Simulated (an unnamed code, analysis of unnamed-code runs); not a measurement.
# Migration in CsLi2Cl3 (Immm): V_Cl hop (3.8 Å), charge +1, part 2 of 3

Wanted: path and barrier of a jump of Cl in CsLi2Cl3 (Immm) at charge +1. The case: V_Cl hop (3.8 Å), in a cell of 72 host atoms with 1 Cl taken out.

unnamed code; plane-wave PAW DFT, PBEsol; nudged elastic band between two relaxed defect structures at fixed charge in a uniform background.

So far: Set-up; Relaxation of the start point, charge +1.

## 3. Relaxation of the end point, charge +1

Level of this step: plane-wave PAW DFT, PBEsol; relaxation of all atoms of a defect supercell at fixed charge in a uniform background (unnamed code).

The end point is relaxed in the same cell and settings, so that the two energies compare. Atoms more than 3.2 Å from the middle of the hop start where the first relaxation left them, the nearer ones on or close to their ideal places, with small random displacements.

qp1.end/input.yaml reads:

```yaml
crystal:
  lattice:
    - [13.50322694, 0.0, 0.0]
    - [4.50107565, 10.24633985, 0.0]
    - [0.0, 0.0, 12.2489163]
  atoms:
    - { symbol: Cs, position: [0.00119578, -0.00329329, 0.4941897] }
    - { symbol: Cs, position: [0.08674118, 0.24534626, 0.00508508] }
[... 24 atom lines left out ...]
    - { symbol: Cs, position: [0.5, 0.5, 0.5] }
[... 3 atom lines left out ...]
    - { symbol: Li, position: [0.47634411, 0.50298465, 0.81552391] }
[... 4 atom lines left out ...]
    - { symbol: Li, position: [0.57400584, 0.78222863, 0.68438866] }
[... 3 atom lines left out ...]
    - { symbol: Cl, position: [0.58890925, 0.27462906, 0.76610777] }
[... 7 atom lines left out ...]
    - { symbol: Cl, position: [0.58360203, 0.74741975, 0.49817747] }
[... 2 atom lines left out ...]
    - { symbol: Cs, position: [0.83333333, 0.5, 0.5] }
[... 2 atom lines left out ...]
    - { symbol: Li, position: [0.75027258, 0.2499515, 0.30848553] }
    - { symbol: Li, position: [0.86007919, 0.48964518, 0.81497731] }
[... 2 atom lines left out ...]
    - { symbol: Li, position: [0.75, 0.25, 0.69283491] }
[... 5 atom lines left out ...]
    - { symbol: Cl, position: [0.900337, 0.26609278, 0.76297465] }
[... 1 atom line left out ...]
    - { symbol: Cl, position: [0.82880804, -0.0136711, 0.73149579] }
[... 2 atom lines left out ...]
    - { symbol: Cl, position: [0.666667, 0.5, 0.730055] }
[... 1 atom line left out ...]
    - { symbol: Cl, position: [0.91628585, 0.74926, 0.49910476] }
total_charge: 1
basis:
  ecutwfc: 420
  xc_grid: 2
hamiltonian:
  xc: pbesol
kpoints:
  mp_grid: { grid: [1, 1, 1], shift: [0.25, 0.25, 0.25] }
scf:
  occupations: { method: fixed }
  max_iter: 100
output:
  forces: true
relax:
  f_tol: 0.02
  max_steps: 70
  random_displacement: { amplitude: 0.01, seed: 3582 }
```

The run is started by

```bash
dft run input.yaml --threads 32 --pin off --max-ram 84787MiB --backend cuda --events-out ev --progress --plain --runs-dir out --max-vram 78GiB
```

Numbers of over 12 decimals in the logs are rounded to 6 here.

The program printed:

```text
[...]
Crystal: 71 atoms, lattice volume = 1694.744 Å³
Basis set: ecut = 420 eV, 33169 PW (Γ), exchange–correlation on 192×150×180 points (8 copies of the dense FFT grid, shifted against one another)
Bands: 283, of which v1, the nominal top of the filled ones, is band 212 counted from 1 (211 counted from 0)
Symmetry: 1 space group operations
k-points: 1
[...]
SCF iter   1: F=—  HF=-109165.355811 eV  |F-HF|=—  |Δ(HF+E_count)|=         —  Δρ=2.41e-3  dr2=2.29e-1  ethr=1.77e-3  ⟨swp⟩=6.0  Hψ=830  notcnv=0  defer=69
[...]
SCF iter   3: F=—  HF=-109165.300071 eV  |F-HF|=—  |Δ(HF+E_count)|=   2.62e-3  Δρ=3.40e-4  dr2=7.25e-3  ethr=1.40e-5  ⟨swp⟩=4.0  Hψ=436  notcnv=0  defer=61
[...]
SCF 1 converged in 7 iterations: F = -109165.309474 eV  dr2 = 2.93e-7
[...]
- { symbol: Li, position: [0.415053, 0.251866, 0.307080] }
    - { symbol: Li, position: [0.498981, 0.502024, 0.806479] }
    - { symbol: Li, position: [0.580416, 0.757864, 0.307398] }
    - { symbol: Li, position: [0.333328, 0.000614, 0.191567] }
    - { symbol: Li, position: [0.415161, 0.251800, 0.692485] }
    - { symbol: Li, position: [0.498424, 0.502856, 0.192240] }
    - { symbol: Li, position: [0.580286, 0.758848, 0.690781] }
[...]
- { symbol: Cs, position: [0.665372, -0.008948, 0.499051] }
    - { symbol: Cs, position: [0.750064, 0.249613, 0.000365] }
    - { symbol: Cs, position: [0.835027, 0.507711, 0.499136] }
    - { symbol: Cs, position: [0.917934, 0.745201, -0.000914] }
[...]
- { symbol: Li, position: [0.666838, -0.001129, 0.192571] }
    - { symbol: Li, position: [0.750128, 0.249389, 0.725041] }
    - { symbol: Li, position: [0.833568, 0.500030, 0.192592] }
    - { symbol: Li, position: [0.919955, 0.740278, 0.690924] }
[...]
- { symbol: Cl, position: [0.670488, -0.000793, -0.000497] }
    - { symbol: Cl, position: [0.672600, 0.486241, 0.714115] }
    - { symbol: Cl, position: [0.829895, 0.499740, -0.000527] }
    - { symbol: Cl, position: [0.918211, 0.749100, 0.499193] }
[key lines of the parts left out:]
SCF converged after 3 iterations
```

The job ended after 3.8 s (1 × NVIDIA GB200 with 32 threads of Arm Neoverse V2, shared host; peak memory 1.4 GiB).

Step by step:

```
step  energy less that of the first step (eV)  largest force component (eV/Å)
   1                                   0.0000                          1.0399
   2                                  -1.0460                          0.4821
   3                                  -1.4620                          0.1777
   4                                  -1.5610                          0.1082
   5                                  -1.6142                          0.1499
   6                                  -1.6261                          0.0081
   7                                  -1.6261                          0.0081
```

The atoms that moved most (Å, from the sites as typed, ahead of the random displacement):

| atom | dx | dy | dz | length |
| --- | --- | --- | --- | --- |
| Cl62 | 0.219 | 0.462 | 0.141 | 0.530 |
| Li54 | -0.004 | -0.005 | -0.418 | 0.418 |
| Li58 | -0.002 | -0.007 | 0.394 | 0.394 |
| Li53 | -0.013 | -0.368 | -0.047 | 0.371 |
| Cl66 | 0.100 | 0.268 | -0.213 | 0.356 |
| Cl40 | -0.218 | -0.240 | 0.126 | 0.348 |
| Li55 | -0.316 | 0.098 | -0.108 | 0.348 |
| Li31 | 0.300 | -0.010 | -0.111 | 0.320 |

Neighbours of Cl69 at the end:

| atom | distance (Å) |
| --- | --- |
| Li58 | 2.431 |
| Li55 | 2.504 |
| Li31 | 2.544 |
| Li36 | 2.808 |
| Cl40 | 3.416 |
| Cl64 | 3.416 |
| Cs51 | 3.497 |
| Cs27 | 3.524 |
| Cl38 | 3.531 |
| Cl62 | 3.561 |

Read from the output:

```yaml
free_energy: -109166.9356 eV
r_m_s_move_of_the_farther_half_of_the_atoms: 0.03403 Å
largest_move_from_the_ideal_geometry_of_this_structure_a_common_shift_of_the_far_atoms_taken_out: 0.3990 Å
```

The relaxation gained 1.626 eV and ended with a largest force component of 0.0081 eV/Å. The end lies 0.444 eV above the start.

## 4. Nudged elastic band, charge +1

5 movable images are laid between the ends on a pair-potential path, which keeps atoms from colliding in the first guess. Each image feels the true force across the path and a spring force along it. The highest image is set to climb to the top of the path.

This step: plane-wave PAW DFT, PBEsol; nudged elastic band between two relaxed defect structures at fixed charge in a uniform background.

qp1.neb/input.yaml reads:

```yaml
crystal:
  lattice:
    - [13.50322694, 0.0, 0.0]
    - [4.50107565, 10.24633985, 0.0]
    - [0.0, 0.0, 12.2489163]
  atoms:
    - { symbol: Cs, position: [0.00116129, -0.00208283, 0.49494343] }
    - { symbol: Cs, position: [0.08670669, 0.24655672, 0.00583881] }
    - { symbol: Cs, position: [0.16661096, 0.49992623, 0.49520108] }
    - { symbol: Cs, position: [0.2476293, 0.75321562, 0.004171] }
    - { symbol: Li, position: [0.00531547, -0.01650518, 0.8092199] }
    - { symbol: Li, position: [0.08346986, 0.25011408, 0.30880857] }
    - { symbol: Li, position: [0.16692759, 0.50101675, 0.81100032] }
    - { symbol: Li, position: [0.24999323, 0.75007722, 0.30700672] }
    - { symbol: Li, position: [-0.00035566, 0.00065975, 0.19228951] }
    - { symbol: Li, position: [0.08478336, 0.24805948, 0.69228398] }
    - { symbol: Li, position: [0.16518442, 0.50195798, 0.19393997] }
    - { symbol: Li, position: [0.25041049, 0.75062313, 0.69127673] }
    - { symbol: Cl, position: [-0.00034851, 0.50038142, 0.2747274] }
    - { symbol: Cl, position: [0.08205203, 0.750886, 0.77247979] }
    - { symbol: Cl, position: [0.16743662, -0.00092818, 0.26962248] }
    - { symbol: Cl, position: [0.2522548, 0.24746429, 0.77604019] }
    - { symbol: Cl, position: [0.01115117, 0.4949526, 0.72482547] }
    - { symbol: Cl, position: [0.08240663, 0.75101306, 0.22756255] }
    - { symbol: Cl, position: [0.16874427, -0.00208807, 0.73388087] }
    - { symbol: Cl, position: [0.24973586, 0.25019502, 0.22974346] }
    - { symbol: Cl, position: [-0.00227057, 0.003143, -0.00149326] }
    - { symbol: Cl, position: [0.08433919, 0.24715843, 0.50146916] }
    - { symbol: Cl, position: [0.16509446, 0.50168374, 0.00147524] }
    - { symbol: Cl, position: [0.24948622, 0.75153365, 0.50021238] }
    - { symbol: Cs, position: [0.33274455, 0.00089426, 0.4945946] }
    - { symbol: Cs, position: [0.41377225, 0.2519747, 0.00907469] }
    - { symbol: Cs, position: [0.49660451, 0.50179264, 0.4977959] }
    - { symbol: Cs, position: [0.58616057, 0.75014782, 0.00032977] }
    - { symbol: Li, position: [0.32938011, 0.01674745, 0.81002835] }
    - { symbol: Li, position: [0.41624437, 0.25100348, 0.3084443] }
    - { symbol: Li, position: [0.47630963, 0.50419511, 0.81627764] }
    - { symbol: Li, position: [0.58426503, 0.74923112, 0.30560616] }
    - { symbol: Li, position: [0.33488197, -0.00238678, 0.19223284] }
    - { symbol: Li, position: [0.41264942, 0.25749915, 0.69104478] }
    - { symbol: Li, position: [0.49961157, 0.50223789, 0.19516154] }
    - { symbol: Li, position: [0.57397136, 0.78343909, 0.6851424] }
    - { symbol: Cl, position: [0.33299719, 0.50062533, 0.27231561] }
    - { symbol: Cl, position: [0.43765141, 0.72522114, 0.76010369] }
    - { symbol: Cl, position: [0.50004115, 0.00067582, 0.27013075] }
    - { symbol: Cl, position: [0.58887477, 0.27583953, 0.7668615] }
    - { symbol: Cl, position: [0.32654079, 0.49961376, 0.72515022] }
    - { symbol: Cl, position: [0.41744521, 0.74959308, 0.22808536] }
    - { symbol: Cl, position: [0.50491182, 0.00887702, 0.73177759] }
    - { symbol: Cl, position: [0.58311325, 0.25109704, 0.23050201] }
    - { symbol: Cl, position: [0.33694435, -0.00355372, -0.00110935] }
    - { symbol: Cl, position: [0.41757488, 0.2493264, 0.50100911] }
    - { symbol: Cl, position: [0.4987401, 0.50170921, 0.00203699] }
    - { symbol: Cl, position: [0.58356755, 0.74863021, 0.4989312] }
    - { symbol: Cs, position: [0.6670274, -0.00089072, 0.49039382] }
    - { symbol: Cs, position: [0.7506986, 0.25272994, 0.00952888] }
    - { symbol: Cs, position: [0.83627634, 0.4997279, 0.50124828] }
    - { symbol: Cs, position: [0.91501337, 0.75335275, 0.00163028] }
    - { symbol: Li, position: [0.65530451, 0.03730153, 0.81079668] }
    - { symbol: Li, position: [0.75023809, 0.25116196, 0.30923927] }
    - { symbol: Li, position: [0.8600447, 0.49085564, 0.81573105] }
    - { symbol: Li, position: [0.91681332, 0.74879893, 0.30681073] }
    - { symbol: Li, position: [0.66618183, 0.00190981, 0.19121457] }
    - { symbol: Li, position: [0.76431395, 0.21185407, 0.68764259] }
    - { symbol: Li, position: [0.83456424, 0.50020823, 0.19562569] }
    - { symbol: Li, position: [0.91605735, 0.7383162, 0.69047485] }
    - { symbol: Cl, position: [0.66783923, 0.49976584, 0.27374218] }
    - { symbol: Cl, position: [0.74885092, 0.70537604, 0.75736206] }
    - { symbol: Cl, position: [0.83282937, 0.00150603, 0.27070387] }
    - { symbol: Cl, position: [0.90030251, 0.26730324, 0.76372839] }
    - { symbol: Cl, position: [0.74990692, 0.75169095, 0.22586562] }
    - { symbol: Cl, position: [0.82877355, -0.01246064, 0.73224953] }
    - { symbol: Cl, position: [0.91760746, 0.24958398, 0.23064936] }
    - { symbol: Cl, position: [0.66501115, 0.00473651, -0.00308034] }
    - { symbol: Cl, position: [0.7488161, 0.25233496, 0.5030096] }
    - { symbol: Cl, position: [0.83755532, 0.49796181, 0.00259918] }
    - { symbol: Cl, position: [0.91625136, 0.75047046, 0.49985849] }
total_charge: 1
basis:
  ecutwfc: 420
  xc_grid: 2
hamiltonian:
  xc: pbesol
kpoints:
  mp_grid: { grid: [1, 1, 1], shift: [0.25, 0.25, 0.25] }
scf:
  occupations: { method: fixed }
  max_iter: 100
output:
  forces: true
neb:
  images: 5
  f_tol: 0.04
  climbing: true
  initial_path: idpp
  max_iterations: 45
  order_check: false
  final_atoms:
    - { symbol: Cs, position: [0.00728952, -0.00807276, 0.50016934] }
    - { symbol: Cs, position: [0.08363805, 0.25048189, 0.00089934] }
[... 24 atom lines left out ...]
    - { symbol: Cs, position: [0.49200016, 0.51089385, 0.50012034] }
[... 3 atom lines left out ...]
    - { symbol: Li, position: [0.49855132, 0.50388777, 0.80744285] }
[... 4 atom lines left out ...]
    - { symbol: Li, position: [0.57985616, 0.76071178, 0.69174421] }
[... 3 atom lines left out ...]
    - { symbol: Cl, position: [0.58021051, 0.25309929, 0.77736419] }
[... 7 atom lines left out ...]
    - { symbol: Cl, position: [0.58183387, 0.75152198, 0.50001016] }
[... 2 atom lines left out ...]
    - { symbol: Cs, position: [0.83459694, 0.50957523, 0.50009996] }
[... 2 atom lines left out ...]
    - { symbol: Li, position: [0.74975864, 0.25138465, 0.27532743] }
    - { symbol: Li, position: [0.83314983, 0.50107876, 0.80715267] }
[... 2 atom lines left out ...]
    - { symbol: Li, position: [0.74969779, 0.25125322, 0.72600452] }
[... 5 atom lines left out ...]
    - { symbol: Cl, position: [0.91921663, 0.24948661, 0.77715523] }
[... 1 atom line left out ...]
    - { symbol: Cl, position: [0.82717582, 0.01437711, 0.7151219] }
[... 2 atom lines left out ...]
    - { symbol: Cl, position: [0.67217008, 0.4881053, 0.71507852] }
[... 1 atom line left out ...]
    - { symbol: Cl, position: [0.91778133, 0.75096363, 0.50015644] }
```

The program printed:

```text
[...]
Warning: neb: disabling space-group detection — the band's intermediate images generally break the endpoint symmetry, so the full k-mesh is solved, and no spatial operation symmetrises the density, except that a semilocal band can use its path's symmetry [...]
[...]
parallel-image band execution: 3 concurrent image workers
NEB image 0
[...]
Crystal: 71 atoms, lattice volume = 1694.744 Å³
Basis set: ecut = 420 eV, 33169 PW (Γ), exchange–correlation on 192×150×180 points (8 copies of the dense FFT grid, shifted against one another)
Bands: 283, of which v1, the nominal top of the filled ones, is band 212 counted from 1 (211 counted from 0)
Symmetry: 1 space group operations
k-points: 1
[...]
SCF iter   1: F=—  HF=-109167.423725 eV  |F-HF|=—  |Δ(HF+E_count)|=         —  Δρ=2.35e-3  dr2=1.34e-1  ethr=1.77e-3  ⟨swp⟩=8.0  Hψ=836  notcnv=0  defer=68
[...]
SCF iter   2: F=—  HF=-109167.380888 eV  |F-HF|=—  |Δ(HF+E_count)|=   4.28e-2  Δρ=9.84e-4  dr2=2.05e-2  ethr=3.16e-5  ⟨swp⟩=4.0  Hψ=473  notcnv=0  defer=69
[...]
SCF iter   7: F=-109167.379652 eV  HF=-109167.379652 eV  |F-HF|=2.20e-7  |Δ(HF+E_count)|=   2.42e-6  Δρ=1.86e-6  dr2=8.75e-8  ethr=2.36e-11  ⟨swp⟩=3.0  Hψ=1078  notcnv=0
SCF 1 converged in 7 iterations: F = -109167.379652 eV  dr2 = 8.75e-8
[...]
NSCF: frozen V_eff on 1 k-points
NEB image 6
[...]
SCF 2 converged in 7 iterations: F = -109166.935578 eV  dr2 = 9.50e-8
[...]
NEB end point (image 0): max|allowed force component| = 6.460e-3 eV/Å (the criterion of neb.relax_end_points is 1.000e-2)
NEB end point (image 6): max|allowed force component| = 8.077e-3 eV/Å (the criterion of neb.relax_end_points is 1.000e-2)
NEB image 1
[...]
SCF 3 converged in 7 iterations: F = -109167.072647 eV  dr2 = 9.58e-8
NEB image 2
[...]
SCF 4 converged in 8 iterations: F = -109166.531743 eV  dr2 = 5.96e-9
NEB image 3
[...]
SCF 5 converged in 7 iterations: F = -109166.205061 eV  dr2 = 9.10e-8
NEB image 4
[...]
SCF 6 converged in 7 iterations: F = -109166.329964 eV  dr2 = 9.84e-8
[...]
SCF 7 converged in 7 iterations: F = -109166.717409 eV  dr2 = 9.96e-8
[...]
SCF 9 converged in 7 iterations: F = -109166.787639 eV  dr2 = 5.23e-8
[...]
SCF 11 converged in 7 iterations: F = -109166.578783 eV  dr2 = 5.77e-8
[...]
SCF 13 converged in 6 iterations: F = -109167.216636 eV  dr2 = 6.84e-8
[...]
SCF 15 converged in 7 iterations: F = -109166.542957 eV  dr2 = 1.83e-8
[...]
SCF 17 converged in 6 iterations: F = -109166.852544 eV  dr2 = 4.61e-8
[...]
SCF 19 converged in 6 iterations: F = -109166.785317 eV  dr2 = 1.62e-8
[...]
SCF 21 converged in 6 iterations: F = -109166.661981 eV  dr2 = 2.87e-8
[...]
SCF 23 converged in 6 iterations: F = -109167.244296 eV  dr2 = 1.80e-8
[...]
SCF 25 converged in 6 iterations: F = -109166.560620 eV  dr2 = 4.78e-8
[...]
SCF 27 converged in 6 iterations: F = -109166.873904 eV  dr2 = 2.59e-8
[...]
SCF 29 converged in 5 iterations: F = -109167.249297 eV  dr2 = 9.25e-8
[...]
SCF 31 converged in 5 iterations: F = -109166.563592 eV  dr2 = 7.59e-8
[...]
SCF 33 converged in 5 iterations: F = -109166.874698 eV  dr2 = 3.00e-8
[...]
- { symbol: Cl, position: [0.165363, 0.003021, 0.272935] }
    - { symbol: Cl, position: [0.253255, 0.246891, 0.776467] }
    - { symbol: Cl, position: [0.008068, 0.493557, 0.722488] }
    - { symbol: Cl, position: [0.077435, 0.757586, 0.224499] }
    - { symbol: Cl, position: [0.176682, -0.009980, 0.733407] }
    - { symbol: Cl, position: [0.250967, 0.248895, 0.231946] }
    - { symbol: Cl, position: [-0.002125, -0.001896, 0.004721] }
    - { symbol: Cl, position: [0.081856, 0.252350, 0.502506] }
    - { symbol: Cl, position: [0.167243, 0.498503, -0.001926] }
    - { symbol: Cl, position: [0.236817, 0.762085, 0.498531] }
    - { symbol: Cs, position: [0.331567, 0.004573, 0.498031] }
    - { symbol: Cs, position: [0.415664, 0.248973, 0.010147] }
    - { symbol: Cs, position: [0.481139, 0.523598, 0.483799] }
    - { symbol: Cs, position: [0.585249, 0.747757, -0.001724] }
    - { symbol: Li, position: [0.332407, 0.012594, 0.810466] }
    - { symbol: Li, position: [0.414486, 0.252674, 0.309800] }
    - { symbol: Li, position: [0.486937, 0.493094, 0.806483] }
    - { symbol: Li, position: [0.581258, 0.760536, 0.303739] }
    - { symbol: Li, position: [0.334126, -0.000970, 0.193384] }
    - { symbol: Li, position: [0.414312, 0.256428, 0.693880] }
    - { symbol: Li, position: [0.496266, 0.506103, 0.189653] }
    - { symbol: Li, position: [0.577532, 0.770278, 0.682858] }
    - { symbol: Cl, position: [0.327932, 0.505413, 0.265081] }
    - { symbol: Cl, position: [0.438803, 0.720437, 0.759235] }
    - { symbol: Cl, position: [0.500808, 0.002777, 0.271300] }
    - { symbol: Cl, position: [0.579022, 0.252592, 0.790136] }
    - { symbol: Cl, position: [0.327298, 0.499927, 0.721088] }
    - { symbol: Cl, position: [0.416194, 0.751190, 0.230329] }
    - { symbol: Cl, position: [0.502912, -0.001491, 0.728826] }
    - { symbol: Cl, position: [0.579689, 0.256013, 0.231495] }
    - { symbol: Cl, position: [0.337009, -0.004970, 0.000471] }
    - { symbol: Cl, position: [0.419844, 0.252900, 0.501542] }
    - { symbol: Cl, position: [0.501190, 0.500170, -0.001984] }
    - { symbol: Cl, position: [0.583057, 0.756565, 0.494388] }
    - { symbol: Cs, position: [0.664614, 0.002298, 0.499956] }
    - { symbol: Cs, position: [0.750804, 0.247070, 0.009757] }
    - { symbol: Cs, position: [0.838886, 0.519532, 0.483977] }
    - { symbol: Cs, position: [0.917476, 0.744953, -0.003227] }
    - { symbol: Li, position: [0.656657, 0.014935, 0.814931] }
    - { symbol: Li, position: [0.746321, 0.261894, 0.286127] }
    - { symbol: Li, position: [0.852071, 0.483700, 0.803450] }
    - { symbol: Li, position: [0.919518, 0.751229, 0.307611] }
    - { symbol: Li, position: [0.668301, -0.000963, 0.196091] }
    - { symbol: Li, position: [0.758332, 0.220751, 0.722739] }
    - { symbol: Li, position: [0.835820, 0.501103, 0.188423] }
    - { symbol: Li, position: [0.918045, 0.739037, 0.691139] }
    - { symbol: Cl, position: [0.668415, 0.499563, 0.268614] }
    - { symbol: Cl, position: [0.750175, 0.715095, 0.759917] }
    - { symbol: Cl, position: [0.827113, 0.018122, 0.285805] }
    - { symbol: Cl, position: [0.923397, 0.238646, 0.784091] }
    - { symbol: Cl, position: [0.753151, 0.753231, 0.229879] }
    - { symbol: Cl, position: [0.826314, -0.008196, 0.731551] }
    - { symbol: Cl, position: [0.917384, 0.254668, 0.231820] }
    - { symbol: Cl, position: [0.669183, -0.003600, 0.003729] }
    - { symbol: Cl, position: [0.702614, 0.393189, 0.615704] }
    - { symbol: Cl, position: [0.833845, 0.494727, -0.004028] }
    - { symbol: Cl, position: [0.920332, 0.760619, 0.499939] }
```

The job ended after 13 s (1 × NVIDIA GB200 with 32 threads; peak memory 2.5 GiB).

The column dr2 measures how far the density is from self-consistency, as an energy; F and HF (Harris–Foulkes) agree once it is small.

The path, image by image:

| image | path (Å) | energy (eV) | Cl69: x, y, z (Å) |
| --- | --- | --- | --- |
| 0 | 0.000 | 0.0000 | 11.247, 2.586, 6.161 |
| 1 | 0.858 | 0.1304 | 11.229, 2.927, 6.428 |
| 2 | 1.716 | 0.5886 | 11.242, 3.450, 6.964 |
| 3 | 2.574 | 0.8161 | 11.257, 4.029, 7.542 |
| 4 | 3.255 | 0.6926 | 11.282, 4.426, 8.022 |
| 5 | 3.937 | 0.5050 | 11.284, 4.752, 8.471 |
| 6 | 4.619 | 0.4441 | 11.273, 5.001, 8.759 |

Read from the output:

```yaml
free_energy: -109166.5636 eV
barrier_forward: 0.8161 eV
barrier_backward: 0.3720 eV
end_less_start: 0.4441 eV
hop_length: 3.547 Å
```

Track of the atom that was set to move:

| image | x (Å) | y (Å) | z (Å) | nearest neighbour | distance (Å) |
| --- | --- | --- | --- | --- | --- |
| 0 | 11.25 | 2.586 | 6.161 | Li | 2.299 |
| 1 | 11.23 | 2.927 | 6.428 | Li | 2.307 |
| 2 | 11.24 | 3.45 | 6.964 | Li | 2.204 |
| 3 | 11.26 | 4.029 | 7.542 | Li | 2.2 |
| 4 | 11.28 | 4.426 | 8.022 | Li | 2.257 |
| 5 | 11.28 | 4.752 | 8.471 | Li | 2.35 |
| 6 | 11.27 | 5.001 | 8.759 | Li | 2.431 |

The band met its tolerance of 0.04 eV/Å after 7 iterations, with image 3 on top (the start counts as 0). Cl69, which moves farthest between the ends, has 2 Li at 2.30 to 2.37 Å nearest at the start and 1 Li at 2.20 Å at the top.

(Continued in part 3 of 3.)

[Logs are printed without paths, hosts, clocks, repeated set-up lines and the standing remarks that a program may print on its own settings, such as how far it seeks lower states.]

[Hosts, paths, dates, database ids (printed as entryN), source tags and the programs' standing remarks are cut or masked in the printed files.]
